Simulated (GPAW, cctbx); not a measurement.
# What do these deviations say about the bonding?

TiB2, P6/mmm (no. 191), a = 3.0334 Å, b = 3.0334 Å, c = 3.2233 Å, α = 90.00°, β = 90.00°, γ = 120.00°.

```
atom  mult.    x    y    z
 Ti1      1    0    0    0
  B1      2  1/3  2/3  1/2
```

The structure was built from the AlB2 structure type, with a starting volume within about 10 % of a database entry's, and then relaxed; it need not be the stable form.

Absolute values of the static structure factors of the conventional cell from DFT (PBE, GPAW) against free spherical atoms, in electrons:

| hkl | d (Å) | free atoms | crystal |
| --- | --- | --- | --- |
| 001 | 3.223 | 10.95 | 10.57 |
| 100 | 2.627 | 13.48 | 13.18 |
| 101 | 2.036 | 16.96 | 16.99 |
| 002 | 1.612 | 16.80 | 16.82 |
| 110 | 1.517 | 16.17 | 16.07 |
| 102 | 1.374 | 9.87 | 9.86 |
| 111 | 1.372 | 8.11 | 8.14 |
| 200 | 1.313 | 9.55 | 9.64 |
| 201 | 1.216 | 12.31 | 12.23 |
| 112 | 1.105 | 13.07 | 13.09 |

**Question.** Which way does charge move, and which reflections show it best?

Project each element's phase sum on the total phase. |F| rises if density moves to atoms that scatter in phase and falls if it moves to atoms that scatter against it; the rule is for low angles, since changes of shape take over beyond. Where all elements are in phase the terms compete, and the compactness of the donor's and the acceptor's density matters too.

| hkl | Ti in phase | B in phase | change (e) | (%) |
| --- | --- | --- | --- | --- |
| 001 | +1.0 | -2.0 | -0.38 | -3.5 |
| 100 | +1.0 | -1.0 | -0.30 | -2.2 |
| 101 | +1.0 | +1.0 | +0.03 | +0.2 |
| 002 | +1.0 | +2.0 | +0.03 | +0.1 |
| 110 | +1.0 | +2.0 | -0.10 | -0.6 |
| 102 | +1.0 | -1.0 | -0.02 | -0.2 |
| 111 | +1.0 | -2.0 | +0.04 | +0.5 |
| 200 | +1.0 | -1.0 | +0.09 | +1.0 |

Low-angle reflections that set elements apart and change by more than 0.05 e: 001 and 100. The signs fit a gain of density on B and a loss on Ti. The best witness is 001, -3.5 %, where B enters with -2.0. The real-space density agrees: Voronoi charges Ti +0.34, B -0.17 e. The shortest bond, B–B, has Δρ = +0.16 e/Å³ at its midpoint, a covalent bond charge.

Run times and hardware (TiB2), all on 1 thread of Intel Xeon at 2.80GHz (Skylake/Cascade Lake), shared host:

| program | run | level | atoms | k-mesh | cutoff | wall time |
| --- | --- | --- | --- | --- | --- | --- |
| GPAW | relaxation | PBE | 3 | 7×7×6 | 670 eV | 90 s |
| GPAW | SCF and density | PBE | 3 | 9×9×7 | 550 eV | 32 s |
| cctbx | structure factors | – | – | – | – | 0.37 s |

Each time is that of one step. Some steps read the files of earlier runs, which need not all be listed here.

[Outputs are excerpts: Python notices, other lines and further rows are left out; steps that failed or that the build refused (PBEsol, TPSS) are not shown.]

[Logs are printed without paths, hosts, clocks, repeated set-up lines and the standing remarks that a program may print on its own settings, such as how far it seeks lower states.]
